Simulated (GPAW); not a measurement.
# Si K ELNES/XANES of Si on a C site in C monolayer from DFT, part 2 of 3

Aim: near-edge spectra at the defect, next to it and farther off in Si on a C site in C monolayer.

GPAW 26.7.0; X-ray absorption from dipole matrix elements to empty bands, plane-wave PAW PBE.

So far. Step 3 (The field without a hole): The mesh shows no gap, so the system is treated as a metal and the core electron is put at the Fermi level (neutral cell).

## 5. Spectrum with XCH, Si atom 1

The holes are 7.4 Å apart. In GPAW the data set carries the hole's charge, so charge=0 means a charged cell and charge=-1 a neutral one. The excited electron is kept in the cell, where it fills the lowest empty states and screens the hole. After the field has converged, empty bands are computed with the density fixed and the dipole matrix elements are summed.

The absorber has 3 C at 1.63 Å (trigonal planar; the defect atom itself).

The input, xas.py:

```python
import numpy as np
from ase import Atoms
from ase.parallel import parprint, paropen
from gpaw import GPAW, PW, FermiDirac, Mixer, MixerDif, setup_paths
from gpaw.test import gen
setup_paths.insert(0, '.')
gen('Si', name='fch1s', xcname='PBE', corehole=(1, 0, 1), write_xml=True)
from gpaw.mpi import world
world.barrier()

atoms = Atoms('SiC17',
    cell=[[7.38, 0, 0],
     [-3.69, 6.39126748, 0],
     [0, 0, 10.4]],
    scaled_positions=[[0.0000011, 0.9999989, 0.5],
     [0.0000891, 0.3409089, 0.5],
     [0.340818, 0.9999071, 0.5],
     [0.0000929, 0.659182, 0.5],
     [0.3408184, 0.3409102, 0.5],
     [0.6590911, 0.9999109, 0.5],
     [0.3333341, 0.6666659, 0.5],
     [0.6666664, 0.3333336, 0.5],
     [0.6590898, 0.6591816, 0.5],
     [0.2556034, 0.1278022, 0.5],
     [0.2228899, 0.445781, 0.5],
     [0.5558197, 0.1116419, 0.5],
     [0.2228903, 0.7771097, 0.5],
     [0.5558195, 0.4441805, 0.5],
     [0.8721985, 0.1278015, 0.5],
     [0.554219, 0.7771101, 0.5],
     [0.8883581, 0.4441803, 0.5],
     [0.8721978, 0.7443966, 0.5]],
    pbc=True)
atoms.calc = calc = GPAW(legacy_gpaw=True, mode=PW(400, force_complex_dtype=True), xc='PBE', setups={0: 'fch1s'},
    kpts={'size': (4, 4, 1), 'gamma': True}, occupations=FermiDirac(0.1),
    charge=-1, mixer=Mixer(0.05, 8, 50), maxiter=150,
    convergence={'density': 0.0001, 'eigenstates': 1e-6}, txt='scf.txt')
energy = atoms.get_potential_energy() + calc.get_reference_energy()
ef = calc.get_fermi_level()
out = dict(energy=energy, fermi=ef, forces=atoms.get_forces().tolist())
parprint(f'all-electron energy {energy:.4f} eV, Fermi level {ef:.4f} eV')
ev = np.array([[calc.get_eigenvalues(k, s) for k in range(len(calc.get_ibz_k_points()))] for s in range(calc.get_number_of_spins())])
out['homo'], out['lumo'], out['counts'] = ev[ev < ef].max(), ev[ev > ef].min(), sorted(set((ev < ef).sum((0, 2)).tolist()))
out['filled'] = (ev[:, 0] < ef).sum(1).tolist()

from ase.units import Ha
from gpaw.xas import dipole_matrix_elements
nb = int(calc.get_number_of_electrons() / 2) + 139
top, nb = nb, nb + 8 + nb // 12
nscf = calc.fixed_density(kpts={'size': (5, 5, 1), 'gamma': True}, nbands=nb,
    convergence={'bands': top, 'eigenstates': 5e-3}, maxiter=60, txt='nscf.txt')
cell = atoms.cell.array
ops = [cell.T @ U.T @ np.linalg.inv(cell.T) for U in nscf.wfs.kd.symmetry.op_scc]
E = np.arange(-6, 28, 0.1)
fwhm = np.interp(E, [4, 25], [0.9, 3.5])
Y, X, zero, highest = 0, 0, 1e9, 1e9
for spin in range(nscf.get_number_of_spins()):
    wfs = nscf.wfs
    mine = wfs.bd.get_slice()  # this rank's bands
    A = dipole_matrix_elements(wfs.setups[0])
    eps = np.zeros((wfs.kd.nibzkpts, nb))
    d = np.zeros((3, A.shape[1], wfs.kd.nibzkpts, nb), complex)
    for kpt in wfs.kpt_u:
        if kpt.s == spin and 0 in kpt.P_ani:
            eps[kpt.k, mine] = kpt.eps_n * Ha
            d[:, :, kpt.k, mine] = (kpt.weight * wfs.nspins / 2) ** 0.5 * np.inner(A, kpt.P_ani[0])
    world.sum(eps)
    world.sum(d)
    T = np.einsum('amkn,bmkn->abkn', d, d.conj()).real
    T = sum(np.einsum('ai,ijkn,bj->abkn', R, T, R) for R in ops) / len(ops)
    empty = eps > ef
    zero, highest = min(zero, eps[empty].min()), min(highest, eps[:, top - 1].min())
    lines = [(eps, T, empty)] if spin == 0 else lines + [(eps, T, empty)]
for eps, T, empty in lines:
    f = np.einsum('aakn->akn', T).reshape(3, -1)
    x = eps.ravel() - zero
    w = np.interp(x, E, fwhm) / 2.35482
    g = np.exp(-0.5 * ((E[:, None] - x) / w) ** 2) / (w * (2 * np.pi) ** 0.5)
    Y = Y + (f * empty.ravel()) @ g.T
    X = X + (f * ~empty.ravel()) @ g.T
out.update(E=E.round(2).tolist(), xas=Y.tolist(), xes=X.tolist(), zero=zero, valid=highest - zero, nk=len(eps), nb=nb)
for i in range(0, len(E), 10):
    parprint(f'{E[i]:7.2f}', *(f'{v:10.3e}' for v in Y[:, i]))
import json
with paropen('out.json', 'w') as f:
    json.dump(out, f)
```

On the command line:

```sh
$ OMP_NUM_THREADS=1 mpirun -n 4 gpaw python xas.py
```

Numbers of over 12 decimals in the logs are rounded to 6 here.

The program printed:

```text
Input parameters:
  charge: -1
  convergence: {density: 0.0001,
                eigenstates: 1e-06}
  kpts: {gamma: True,
         size: (4, 4, 1)}
  maxiter: 150
  mixer: {backend: pulay,
          beta: 0.05,
          method: separate,
          nmaxold: 8,
          weight: 50}
  mode: {ecut: 400.0,
         force_complex_dtype: True,
         name: pw}
  occupations: {fixmagmom: False,
                name: fermi-dirac,
                width: 0.1}
  setups: {0: fch1s}
  xc: PBE

Initialize ...

[... PAW data sets ...]

Reference energy: -23494.614667  # eV

Spin-paired calculation

[... convergence settings ...]
Symmetries present (total): 4
  [... symmetry matrices ...]

16 k-points: 4 x 4 x 1 Monkhorst-Pack grid + [1/8,1/8,0.000000]
7 k-points in the irreducible part of the Brillouin zone
       k-points in crystal coordinates                weights
   0:     0.00000000    0.00000000    0.00000000          1/16
   1:     0.25000000   -0.25000000    0.00000000          2/16
   2:     0.25000000    0.00000000    0.00000000          4/16
   3:     0.25000000    0.25000000    0.00000000          2/16
   4:     0.50000000    0.00000000    0.00000000          2/16
   5:     0.50000000    0.25000000    0.00000000          4/16
   6:     0.50000000    0.50000000    0.00000000          1/16

Wave functions: Plane wave expansion
  Cutoff energy: 400.000 eV
  Number of coefficients (min, max): 8805, 8908
  Pulay-stress correction: 0.000000 eV/Ang^3 (de/decut=0.000000)
  Using FFTW library
  Wavefunction extrapolation:
    Improved wavefunction reuse through dual PAW basis

Occupation numbers: Fermi-Dirac:
  width: 0.1000  # eV

Eigensolver
   Davidson(niter=2)

Densities:
  Coarse grid: 35*35*48 grid
  Fine grid: 70*70*96 grid
  Total Charge: 0.000000

Density mixing:
  Method: separate
  Backend: pulay
  Linear mixing parameter: 0.05
  old densities: 8
  Width of damping distribution: 1.1
  Damping of long wavelength oscillations: 50

[... Hamiltonian set-up ...]
Number of atoms: 18
Number of atomic orbitals: 72
Number of bands in calculation: 48
Number of valence electrons: 73
Bands to converge: occupied

... initialized

Initializing position-dependent things.

Density initialized from atomic densities
Creating initial wave functions:
  48 bands from LCAO basis set

           Si    C     C
             C  C  C  C  C  C
              C   C C   C C   C
                    C     C    C

Atomic positions and initial magnetic moments

Positions:
   0 Si    -3.689988    6.391260    5.200000    ( 0.0000,  0.0000,  0.0000)
   1 C     -1.257296    2.178840    5.200000    ( 0.0000,  0.0000,  0.0000)
   2 C     -1.174420    6.390674    5.200000    ( 0.0000,  0.0000,  0.0000)
   3 C     -2.431696    4.213008    5.200000    ( 0.0000,  0.0000,  0.0000)
   4 C      1.257281    2.178848    5.200000    ( 0.0000,  0.0000,  0.0000)
   5 C      1.174421    6.390698    5.200000    ( 0.0000,  0.0000,  0.0000)
   6 C      0.000008    4.260840    5.200000    ( 0.0000,  0.0000,  0.0000)
[...]
15 C      1.222600    4.966719    5.200000    ( 0.0000,  0.0000,  0.0000)
  16 C      4.917057    2.838875    5.200000    ( 0.0000,  0.0000,  0.0000)
  17 C      3.689996    4.757638    5.200000    ( 0.0000,  0.0000,  0.0000)

Unit cell:
           periodic     x           y           z      points  spacing
  1. axis:    yes    7.380000    0.000000    0.000000    35     0.1826
  2. axis:    yes   -3.690000    6.391267    0.000000    35     0.1826
  3. axis:    yes    0.000000    0.000000   10.400000    48     0.2167

  Lengths:   7.380000   7.380000  10.400000
  Angles:   90.000000  90.000000 120.000000

Effective grid spacing dv^(1/3) = 0.2028

iter:   1  -175.202834
iter:   2  -174.219591   -0.59  -0.79
iter:   3  -167.448960   -0.97  -0.80
iter:   4  -166.539106   -1.76  -1.03
iter:   5  -166.046963   -1.09  -1.13
iter:   6  -166.099013   -1.90  -1.49
iter:   7  -165.700640   -2.45  -1.46
iter:   8  -165.625532   -2.85  -1.68
iter:   9  -165.522770   -2.83  -1.78
iter:  10  -165.515738   -3.37  -2.31
iter:  11  -165.516088c  -4.61  -2.98
iter:  12  -165.515758c  -4.75  -2.89
iter:  13  -165.515771c  -5.59  -3.39
iter:  14  -165.515797c  -5.58  -3.45
iter:  15  -165.515746c  -6.32c -3.76
iter:  16  -165.515742c  -6.99c -4.07c

Converged after 16 iterations.

Dipole moment: (4.762040, -2.749365, -0.000000) |e|*Ang

Energy contributions relative to reference atoms: (reference = -23494.614667)

Kinetic:       +232.956498
Potential:     -217.467261
External:        +0.000000
XC:            -180.541050
Entropy (-ST):   -0.154604
Local:           -0.386626
SIC:             +0.000000
--------------------------
Free energy:   -165.593044
Extrapolated:  -165.515742

Showing only first 2 kpts
 Kpt  Band  Eigenvalues  Occupancy
  0    34     -0.76636    1.99999
  0    35     -0.76634    1.99999
  0    36     -0.73025    1.99999
  0    37     -0.52580    1.99994

  1    34     -2.16222    2.00000
  1    35     -1.96972    2.00000
  1    36      0.56614    0.76751
[...]
Fermi level: 0.51878

No gap
No difference between direct/indirect transitions

Forces in eV/Ang:
  0 Si   -0.00054    0.00031    0.00000
  1 C     0.26268    0.40237    0.00000
  2 C     0.21725   -0.42862    0.00000
  3 C     0.47982    0.02616    0.00000
  4 C    -0.26266    0.40243    0.00000
  5 C    -0.21713   -0.42867    0.00000
  6 C     0.00018   -0.00010    0.00000
[...]
15 C     0.07454    0.04330    0.00000
 16 C    -0.20791   -0.11962    0.00000
 17 C     0.00025    1.74336    0.00000
Scalar-relativistic atomic PBE calculation for Si (Silicon, Z=14)
Core hole in 1s state (1s occupation: 1.0)
450 radial gridpoints.
|------------------------------------------------|
|------------------------------------------------|
[... the atom generator's iteration count ...]

Energy contributions:
-------------------------
Kinetic:     +221.745190
XC:           -16.785200
Potential:   -426.372331
-------------------------
Total:       -221.412342

state      eigenvalue         ekin         rmax
-----------------------------------------------
1s^1.0 :   -71.206846    96.114624        0.072
2s^2.0 :    -6.491723    14.943914        0.433
2p^6.0 :    -4.995075    14.633345        0.356
3s^2.0 :    -0.832019     2.235437        1.584
3p^2.0 :    -0.528006     1.735896        1.752
-----------------------------------------------
(units: Bohr and Hartree)

Generating PAW setup
Kinetic energy of the core from tauc = 214.240136
Cutoffs:
rc(s)=2.000
rc(p)=2.000
rc(d)=2.000
rc(vbar)=1.800
rc(comp)=2.000
rc(nct)=2.000

Kinetic energy of the core states: 213.802523
Charge: 1.0
Core electrons: 9.0
Valence electrons: 4.0
Pseudo-core charge: 0.074419
Shape function alpha=2.500
Pseudo-electron charge 4.463919
state    eigenvalue         norm
--------------------------------
3s(2) :    -0.832019     1.189601
*s    :     0.167981
3p(2) :    -0.528006     1.005149
*p    :     0.471994
*d    :     0.000000
--------------------------------

Diagonalizing with gridspacing h=0.050

state   all-electron     PAW
-------------------------------
3s:      -0.832019    -0.832268
3p:      -0.528006    -0.528057
*d:                   -0.145245
*f:                   -0.019937
-------------------------------
all-electron energy -23660.1304 eV, Fermi level 0.5188 eV
[...]
25.00  5.619e-06  5.560e-06  1.395e-06
  26.00  3.197e-06  3.156e-06  6.297e-07
  27.00  1.253e-06  1.236e-06  2.193e-07
```

Wall time 3.5 min (4 MPI ranks of Arm Neoverse N1, shared host); peak memory 0.43 GiB; 14 min of CPU time.

The Si K spectrum, Si atom 1, excited-electron core hole (neutral cell) (energy from the lowest empty level; intensity scaled to a mean of 1 over the first 19 eV):

```
E (eV)  isotropic  ε ∥ x  ε ∥ z
  -2.0       0.00   0.00   0.00
  -1.4       0.00   0.00   0.00
  -0.8       0.04   0.00   0.13
  -0.2       0.60   0.00   1.79
   0.4       1.19   0.00   3.56
   1.0       0.66   0.00   1.98
   1.6       0.44   0.00   1.33
   2.2       0.45   0.00   1.34
   2.8       0.31   0.01   0.91
   3.4       0.37   0.03   1.05
   4.0       0.67   0.37   1.26
   4.6       1.99   2.34   1.29
   5.2       2.91   3.78   1.17
   5.8       1.81   2.26   0.90
   6.4       0.89   0.84   0.98
   7.0       0.66   0.55   0.89
   7.6       0.59   0.52   0.75
   8.2       0.53   0.45   0.68
   8.8       0.55   0.43   0.81
   9.4       0.67   0.46   1.09
  10.0       0.80   0.55   1.31
  10.6       0.90   0.69   1.32
  11.2       0.98   0.84   1.27
  11.8       1.07   0.95   1.29
  12.4       1.10   1.00   1.29
  13.0       1.04   1.00   1.11
  13.6       0.96   1.03   0.83
  14.2       0.98   1.15   0.64
  14.8       1.05   1.29   0.57
  15.4       1.05   1.29   0.55
  16.0       0.99   1.19   0.61
  16.6       1.02   1.15   0.78
  17.2       1.19   1.29   1.00
  17.8       1.41   1.55   1.13
  18.4       1.55   1.78   1.11
  19.0       1.58   1.88   0.99
  19.6       1.53   1.85   0.89
```

Main maxima below 19 eV (height): 0.4 eV (1.19), 1.9 eV (0.49), 5.1 eV (2.93), 12.3 eV (1.10), 15.1 eV (1.06) and 18.9 eV (1.59). A K edge sees empty p states; at this planar three-fold site the curve for the electric vector normal to the plane peaks at 0.4 eV, where it is mainly π* that absorbs: that direction carries over 70 % of the weight there.

The total-energy difference is 1850.93 eV. One term is added: -14.97 eV, since the hole is spin-paired here and a spin-polarised one costs that much less in the free atom (computed apart). The photon energy is then 1835.96 eV. The tabulated edge of the element is 1839 eV. The functional leaves an error of a few eV in such absolute values.

## 6. Cell without a hole, the energy reference

The absorbing element, whose data set is made anew, changes for the next run, so it gets a reference energy of its own.

The input, scf.py:

```python
import numpy as np
from ase import Atoms
from ase.parallel import parprint, paropen
from gpaw import GPAW, PW, FermiDirac, Mixer, MixerDif, setup_paths
from gpaw.test import gen
setup_paths.insert(0, '.')
gen('C', name='nch1s', xcname='PBE', corehole=(1, 0, 0), write_xml=True)
from gpaw.mpi import world
world.barrier()

atoms = Atoms('SiC17',
    cell=[[7.38, 0, 0],
     [-3.69, 6.39126748, 0],
     [0, 0, 10.4]],
    scaled_positions=[[0.0000011, 0.9999989, 0.5],
     [0.0000891, 0.3409089, 0.5],
     [0.340818, 0.9999071, 0.5],
     [0.0000929, 0.659182, 0.5],
     [0.3408184, 0.3409102, 0.5],
     [0.6590911, 0.9999109, 0.5],
     [0.3333341, 0.6666659, 0.5],
     [0.6666664, 0.3333336, 0.5],
     [0.6590898, 0.6591816, 0.5],
     [0.2556034, 0.1278022, 0.5],
     [0.2228899, 0.445781, 0.5],
     [0.5558197, 0.1116419, 0.5],
     [0.2228903, 0.7771097, 0.5],
     [0.5558195, 0.4441805, 0.5],
     [0.8721985, 0.1278015, 0.5],
     [0.554219, 0.7771101, 0.5],
     [0.8883581, 0.4441803, 0.5],
     [0.8721978, 0.7443966, 0.5]],
    pbc=True)
atoms.calc = calc = GPAW(legacy_gpaw=True, mode=PW(400, force_complex_dtype=True), xc='PBE', setups={17: 'nch1s'},
    kpts={'size': (4, 4, 1), 'gamma': True}, occupations=FermiDirac(0.1),
    charge=0, mixer=Mixer(0.05, 8, 50), maxiter=150,
    convergence={'density': 0.0001, 'eigenstates': 1e-6}, txt='scf.txt')
energy = atoms.get_potential_energy() + calc.get_reference_energy()
ef = calc.get_fermi_level()
out = dict(energy=energy, fermi=ef, forces=atoms.get_forces().tolist())
parprint(f'all-electron energy {energy:.4f} eV, Fermi level {ef:.4f} eV')
ev = np.array([[calc.get_eigenvalues(k, s) for k in range(len(calc.get_ibz_k_points()))] for s in range(calc.get_number_of_spins())])
out['homo'], out['lumo'], out['counts'] = ev[ev < ef].max(), ev[ev > ef].min(), sorted(set((ev < ef).sum((0, 2)).tolist()))
out['filled'] = (ev[:, 0] < ef).sum(1).tolist()
import json
with paropen('out.json', 'w') as f:
    json.dump(out, f)
```

On the command line:

```sh
$ OMP_NUM_THREADS=1 mpirun -n 4 gpaw python scf.py
```

The program printed:

```text
Input parameters:
  convergence: {density: 0.0001,
                eigenstates: 1e-06}
  kpts: {gamma: True,
         size: (4, 4, 1)}
  maxiter: 150
  mixer: {backend: pulay,
          beta: 0.05,
          method: separate,
          nmaxold: 8,
          weight: 50}
  mode: {ecut: 400.0,
         force_complex_dtype: True,
         name: pw}
  occupations: {fixmagmom: False,
                name: fermi-dirac,
[...]
2s(2) :    -0.505334     1.046026
*s    :     0.494666
2p(2) :    -0.194204     0.955972
*p    :     0.805796
*d    :     0.000000
--------------------------------

Diagonalizing with gridspacing h=0.050

state   all-electron     PAW
-------------------------------
2s:      -0.505334    -0.505970
2p:      -0.194204    -0.194948
*d:                    0.044948
*f:                    0.074429
-------------------------------
all-electron energy -25511.0657 eV, Fermi level -0.5857 eV
[key lines of the parts left out:]
Converged after 17 iterations.
Dipole moment: (4.490414, -2.592570, 0.000000) |e|*Ang
Free energy:   -155.055090
Fermi level: -0.58573
```

It took 65 s on 4 MPI ranks; peak memory 0.28 GiB.

Reference energy: -25511.066 eV with the cores included.

(Continued in part 3 of 3.)

[Banner, clock and machine lines of the logs are left out without a mark of their own.]

[Logs are printed without paths, hosts, clocks, repeated set-up lines and the standing remarks that a program may print on its own settings, such as how far it seeks lower states.]

[Hosts, paths, dates, database ids (printed as entryN), source tags and the programs' standing remarks are cut or masked in the printed files.]

[Lists of maxima count a maximum above −3 eV only where it reaches 4 % of the highest in the window and stands out from its surroundings by 2 % of it (1.5 % where it reaches 55 %); shoulders and weaker maxima are passed over, and of the rest the first, up to two pre-edge ones and the few strongest are named.]
